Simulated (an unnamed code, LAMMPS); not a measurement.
# Glassy 32SiO2-46B2O3-11MgO-11CaO (mol %) (137 atoms) in motion, part 2 of 2

Wanted: a short trajectory of glassy 32SiO2-46B2O3-11MgO-11CaO (mol %) (137 atoms) with its pair distributions.

unnamed code; Kohn-Sham DFT, PBE, PAW (set soft_2), plane waves.

The cell: 12 Si, 34 B, 4 Mg, 4 Ca and 83 O. The quench rate of 100 K/ps far exceeds what a furnace or splat quench reaches. The starting topology of bonds comes from the classical model. Only the Γ point is sampled, in a cell whose shortest periodic width is 11 Å.

So far, density (g/cm³): step 5 (local order late in the run) 2.52.

## 6. Single point at the last frame

The last frame is solved again with fuller output, to read the electronic structure of a thermally displaced geometry.

input.yaml

```yaml
crystal:
  lattice:
    - [11.46311, 0.0, 0.0]
    - [0.0, 11.46311, 0.0]
    - [0.0, 0.0, 11.46311]
  atoms:
    - { symbol: Si, position: [0.15126, 0.57398, 0.83057] }
    - { symbol: Si, position: [0.14761, 0.02908, 0.16592] }
    - { symbol: Si, position: [0.52194, 0.42316, 0.70721] }
    - { symbol: Si, position: [0.05553, 0.99766, 0.62036] }
    - { symbol: Si, position: [0.38964, 0.94577, 0.42527] }
    - { symbol: Si, position: [0.21917, 0.81758, 0.75229] }
    - { symbol: Si, position: [0.0471, 0.69432, 0.16029] }
    - { symbol: Si, position: [0.87164, 0.19978, 0.85743] }
    - { symbol: Si, position: [0.62888, 0.45064, 0.33414] }
    - { symbol: Si, position: [0.24676, 0.23109, 0.95269] }
    - { symbol: Si, position: [0.59673, 0.85711, 0.26868] }
    - { symbol: Si, position: [0.05249, 0.31573, 0.13671] }
    - { symbol: B, position: [0.59211, 0.7149, 0.52503] }
    - { symbol: B, position: [0.77376, 0.36267, 0.51257] }
    - { symbol: B, position: [0.4416, 0.05832, 0.64224] }
    - { symbol: B, position: [0.30507, 0.4047, 0.80247] }
    - { symbol: B, position: [0.47301, 0.28359, 0.03984] }
    - { symbol: B, position: [0.74835, 0.36831, 0.7383] }
    - { symbol: B, position: [0.95922, 0.78973, 0.35225] }
    - { symbol: B, position: [0.67594, 0.12599, 0.50721] }
    - { symbol: B, position: [0.6167, 0.89261, 0.66344] }
    - { symbol: B, position: [0.1677, 0.53937, 0.49808] }
    - { symbol: B, position: [0.29175, 0.02128, 0.84181] }
    - { symbol: B, position: [0.92005, 0.11698, 0.10095] }
    - { symbol: B, position: [0.57123, 0.60969, 0.83147] }
    - { symbol: B, position: [0.7475, 0.63295, 0.97583] }
    - { symbol: B, position: [0.43894, 0.50394, 0.09422] }
    - { symbol: B, position: [0.34465, 0.11591, 0.23384] }
    - { symbol: B, position: [0.02527, 0.99925, 0.3858] }
    - { symbol: B, position: [0.27662, 0.74443, 0.51789] }
    - { symbol: B, position: [0.50283, 0.25286, 0.54712] }
    - { symbol: B, position: [0.53815, 0.9084, 0.03591] }
    [... 99 atom lines left out ...]
    - { symbol: O, position: [0.68873, 0.67135, 0.48009] }
    - { symbol: O, position: [0.08972, 0.14011, 0.62631] }
    - { symbol: O, position: [0.14554, 0.71422, 0.81564] }
    - { symbol: O, position: [0.0293, 0.05064, 0.07883] }
    - { symbol: O, position: [0.22996, 0.31954, 0.84405] }
    - { symbol: O, position: [0.12918, 0.2772, 0.02794] }
kpoints:
  mp_grid: { grid: [1, 1, 1] }
hamiltonian:
  xc: pbe
scf:
  occupations: { method: fixed }
output:
  forces: true
  stress: true
  populations: true
  dos:
    method: { smearing: { sigma: 0.15 } }
    de: 0.1
    projected: { site_lists: { B: [B], Ca: [Ca], Mg: [Mg], O: [O], Si: [Si] } }
  eigenvalues: true
  write_density: true
  write_potential: true
  volumetric_format: npy
  elf: true
```

On the command line:

```console
dft run input.yaml --threads 4 --pin off --max-ram 8192MiB --backend cpu --events-out ev --progress --plain --runs-dir out
```

Run time: 29 s. Hardware: 4 threads of Intel Xeon Platinum 8559C (Emerald Rapids), shared host; peak memory 2.4 GiB; 1.7 min of CPU time.

The run gave:

```yaml
free_energy: -75115.7760 eV
free_energy_per_atom: -548.2903 eV/atom
scf_cycles: 9
pressure: 0.6357 GPa
r_m_s_force_component: 0.9379 eV/Å
longest_force: 3.824 eV/Å
fermi_energy: 4.309 eV
spacing_of_highest_filled_and_lowest_empty_level: 4.064 eV
spilling_of_the_projection: 0.01035
```

Length of the force by element:

| element | coordination | atoms | mean length of the force (eV/Å) | spread | least | most |
| --- | --- | --- | --- | --- | --- | --- |
| B | all | 34 | 1.77 | 0.886 | 0.305 | 3.82 |
| Ca | all | 4 | 0.700 | 0.401 | 0.267 | 1.15 |
| Mg | all | 4 | 0.691 | 0.310 | 0.360 | 1.20 |
| O | all | 83 | 1.34 | 0.560 | 0.360 | 3.09 |
| Si | all | 12 | 1.93 | 0.544 | 1.31 | 3.25 |

Löwdin charges by element (they lack the spilled electrons, 0.055 e an atom on average):

| element | coordination | atoms | mean charge (e) | spread | least | most |
| --- | --- | --- | --- | --- | --- | --- |
| B | all | 34 | 0.616 | 0.0456 | 0.485 | 0.693 |
| Ca | all | 4 | 1.79 | 0.01 | 1.78 | 1.80 |
| Mg | all | 4 | 1.67 | 0.014 | 1.66 | 1.69 |
| O | all | 83 | -0.579 | 0.140 | -1.02 | -0.328 |
| Si | all | 12 | 1.73 | 0.0332 | 1.67 | 1.79 |

States in the cell by windows of 1 eV, zero at the Fermi level; the larger projections on atomic orbitals stand beside the total:

| from (eV) | to (eV) | total | O p | B p | O s |
| --- | --- | --- | --- | --- | --- |
| -18 | -17 | 19.8 | 0.4 | 3.3 | 14.4 |
| -17 | -16 | 2.2 | 0.1 | 0.4 | 1.5 |
| -16 | -12 | 0.0 | 0.0 | 0.0 | 0.0 |
| -12 | -11 | 0.9 | 0.7 | 0.1 | 0.0 |
| -11 | -10 | 12.6 | 8.7 | 0.6 | 0.3 |
| -10 | -9 | 24.9 | 17.4 | 2.0 | 0.7 |
| -9 | -8 | 31.1 | 21.5 | 4.4 | 0.8 |
| -8 | -7 | 38.5 | 27.3 | 5.7 | 0.7 |
| -7 | -6 | 38.6 | 27.4 | 7.2 | 0.7 |
| -6 | -5 | 45.6 | 34.1 | 7.1 | 1.8 |
| -5 | -4 | 54.6 | 44.3 | 4.9 | 2.4 |
| -4 | -3 | 68.9 | 60.5 | 3.3 | 2.2 |
| -3 | -2 | 90.3 | 83.9 | 2.2 | 1.6 |
| -2 | -1 | 72.3 | 68.8 | 1.1 | 0.7 |
| -1 | 0 | 18.6 | 17.8 | 0.3 | 0.2 |
| 0 | 1 | 1.0 | 1.0 | 0.0 | 0.0 |
| 1 | 3 | 0.0 | 0.0 | 0.0 | 0.0 |
| 3 | 4 | 0.7 | 0.0 | 0.0 | 0.2 |
| 4 | 5 | 8.8 | 1.0 | 3.9 | 0.7 |

With fixed occupations the program's Fermi level is the highest filled level; weight inside the gap is the broadening of levels at its edges.

Between -26 and -18 eV lie 168 more states.

The stored curve holds about 688 of the 728 electrons; the rest, give or take the few that broadening carries across the Fermi level, lie in deeper levels below its range.

The levels nearest the highest filled one (over half full), pooled over k-points and spins:

| level less the highest filled one (eV) | occupation |
| --- | --- |
| -0.690 | 2 |
| -0.564 | 2 |
| -0.475 | 2 |
| -0.291 | 2 |
| -0.129 | 2 |
| 0 | 2 |
| 4.06 | 0 |
| 4.42 | 0 |
| 4.79 | 0 |
| 4.92 | 0 |
| 5.02 | 0 |
| 5.10 | 0 |

ELF in the ac plane at fractional y = 0.013, with atoms of Si and B and Mg and O within 0.2 Å of it. It is the smooth field of the valence electrons, not physical close to the nuclei.

Values, 13 rows by 16 columns, each cell a mean:
```
0.12 0.06 0.12 0.32 0.23 0.09 0.02 0.10 0.59 0.81 0.76 0.19 0.02 0.03 0.09 0.09
0.03 0.01 0.12 0.33 0.24 0.24 0.27 0.06 0.26 0.49 0.36 0.05 0.05 0.05 0.11 0.12
0.02 0.08 0.10 0.13 0.28 0.69 0.76 0.28 0.10 0.12 0.03 0.08 0.25 0.16 0.08 0.10
0.23 0.26 0.35 0.09 0.28 0.69 0.73 0.31 0.69 0.76 0.21 0.12 0.24 0.30 0.67 0.73
0.30 0.14 0.18 0.04 0.03 0.23 0.42 0.43 0.74 0.75 0.25 0.27 0.42 0.37 0.72 0.78
0.33 0.47 0.32 0.04 0.26 0.77 0.66 0.56 0.20 0.23 0.12 0.69 0.80 0.40 0.16 0.27
0.49 0.79 0.70 0.12 0.16 0.64 0.74 0.51 0.04 0.07 0.18 0.29 0.47 0.22 0.06 0.10
0.23 0.45 0.21 0.03 0.21 0.43 0.37 0.16 0.09 0.17 0.62 0.28 0.29 0.26 0.12 0.30
0.45 0.71 0.63 0.12 0.67 0.67 0.72 0.15 0.10 0.07 0.27 0.13 0.19 0.16 0.05 0.15
0.55 0.70 0.74 0.17 0.40 0.69 0.60 0.07 0.05 0.07 0.03 0.10 0.12 0.32 0.18 0.04
0.26 0.37 0.20 0.18 0.09 0.13 0.10 0.07 0.52 0.67 0.21 0.11 0.58 0.75 0.58 0.08
0.80 0.63 0.24 0.37 0.11 0.02 0.01 0.10 0.43 0.48 0.17 0.11 0.53 0.60 0.32 0.43
0.78 0.52 0.11 0.13 0.05 0.01 0.00 0.07 0.23 0.31 0.27 0.06 0.04 0.05 0.04 0.36
```
Columns run along a (11.5 Å), rows up along c (11.5 Å). Atoms in or near the plane, at fractional coordinates: Si at (0.15, 0.17), Si at (0.06, 0.62), B at (0.29, 0.84), B at (0.03, 0.39), B at (0.80, 0.67), Mg at (0.80, 0.39), O at (0.09, 0.29), O at (0.39, 0.55), O at (0.34, 0.31).

Valence density in the ac plane at fractional y = 0.013, with atoms of Si and B and Mg and O within 0.2 Å of it. It is the smooth field of the valence electrons, not physical close to the nuclei.

Ten steps, logarithmic in the rise over the least value, from '_' (0 e/Å³) to '@' (21 e/Å³), each cell a mean:
```
______________..________________..::--==--..____________________
__________....::::....__________..::====--::..__________________
____________..::--::::..__________..::::::..__....______________
____________..::::::::::::..__________..________....____________
______________..::::======--..________________........__________
________..______..::==****==::....::::..______....::............
............______..::====--::::--++++--..____..::::::::--====::
::....::....________....::::::--++####++::____..::::::--++****==
::........____________..::--::--==++++--..__..::----::----====--
..........__________..==++++--::::::::..____::==++==--....::::::
..::----::________..--**##**==::__________..::==++==::..______..
..--====--..________::++**++--..____________..::----..__________
::--====--..________..::----::..________..........::..______....
::----::..__________..........________....::....++####--....::::
::::--::..________..------::..________....::..::##@@@@==....::::
::--====--..____..==****++::..__________........==**++::__....::
::==**##++--..__::==####++--..____________________..__________..
..--****++--..__..--==++--..______________________......________
__::--==--::..............______________________..::----::..____
....::............______________....::..______..::==****==..____
------::....::::..______________..::::::..____..::==++++--......
++++==--::::::....________________......________..::::::......--
++++==::......______________________________________________..--
::--::..__________________________........____________________..
```
Columns run along a (11.5 Å), rows up along c (11.5 Å). Atoms in or near the plane, at fractional coordinates: Si at (0.15, 0.17), Si at (0.06, 0.62), B at (0.29, 0.84), B at (0.03, 0.39), B at (0.80, 0.67), Mg at (0.80, 0.39), O at (0.09, 0.29), O at (0.39, 0.55), O at (0.34, 0.31).

Mean Löwdin charges: B +0.62, Ca +1.79, Mg +1.67, O -0.58, Si +1.73 e (they miss 1.0 % of the electrons, so they add up to more than the cell's charge). The largest share in the top eV of filled states is O p (97 % of the projected weight), and in the lowest eV of empty states B p (49 % of the projected weight).

A closer look about O90, whose charge lies farthest from its element's mean: 10 atoms, nearest first, numbered in the order of the input, with positions taken from that point.

| atom | x | y | z | distance (Å) | bonds | Löwdin charge (e) | Fx | Fy | Fz (eV/Å) |
| --- | --- | --- | --- | --- | --- | --- | --- | --- | --- |
| O90 | 0.00 | 0.00 | 0.00 | 0.00 | 3 | -1.02 | -0.48 | 0.29 | 0.33 |
| Si2 | -0.69 | 1.31 | 0.68 | 1.63 | 4 | 1.67 | -0.79 | -1.10 | -1.02 |
| Mg47 | -1.32 | 0.00 | -1.60 | 2.08 | 6 | 1.66 | 0.29 | 0.39 | 0.42 |
| Ca51 | 1.46 | -1.41 | 0.98 | 2.26 | 6 | 1.79 | -0.73 | -0.49 | 0.74 |
| O135 | -2.04 | 1.55 | -0.32 | 2.59 | 3 | -0.70 | 0.69 | -0.02 | -0.46 |
| O120 | 0.51 | 2.45 | 0.67 | 2.59 | 2 | -0.56 | -0.85 | 0.68 | -0.98 |
| O81 | -1.29 | 1.30 | 2.12 | 2.81 | 2 | -0.61 | 0.14 | -0.52 | 1.12 |
| O128 | -2.24 | -1.55 | -0.67 | 2.81 | 3 | -0.73 | 0.69 | -0.55 | 0.87 |
| O101 | 0.77 | -0.20 | -2.76 | 2.87 | 3 | -0.63 | -0.96 | -0.25 | -0.88 |
| O75 | 0.23 | 2.06 | -2.26 | 3.06 | 3 | -0.58 | -0.12 | 0.76 | 0.84 |

The column of bonds counts only the pairs O-B within 1.83 Å, O-Si within 2.12 Å, O-Ca within 2.88 Å, O-Mg within 2.75 Å; other neighbours, such as metal atoms beside each other in a compound, aren't counted, and periodic images can show an atom twice.

## 7. Summary of results

```
mean temperature, second half                                : 498.1 K
temperature swing, second half                               : 27.14 K
mean pressure, second half                                   : 2.85 GPa
slope of the conserved energy against time, by least squares : -0.4078 meV/atom/ps
free energy per atom                                         : -548.2903 eV/atom
pressure                                                     : 0.6357 GPa
r.m.s. force component                                       : 0.9379 eV/Å
gap (highest filled to lowest empty level)             : 4.064 eV
wall time of the 3 DFT runs                                  : 25 min
```

Over the second half of 158 fs the temperature averages 498 K, falling from about 517 to 469 K (means over the first and last quarter of that half). The conserved energy stays within 0.20 meV/atom, peak to peak. The mean temperature of 498 K lies well off the 400 K of the input, so the thermostat hasn't yet brought the run to equilibrium. The run spans 0.16 ps, too short for its means to be equilibrium values. 92 % of the oxygens bridge two formers (Si and B) and 8 % are non-bridging. Between filled and empty levels lie 4.06 eV (at Γ alone); a semilocal functional tends to put such gaps too low. In a disordered cell it changes from sample to sample, and tail or defect levels can set it.

**Limits.** The pressure of a single frame lacks the kinetic term, about 0.63 GPa here.

[Logs are printed without paths, hosts, clocks, repeated set-up lines and the standing remarks that a program may print on its own settings, such as how far it seeks lower states.]

[Hosts, paths, dates, database ids (printed as entryN), source tags and the programs' standing remarks are cut or masked in the printed files.]
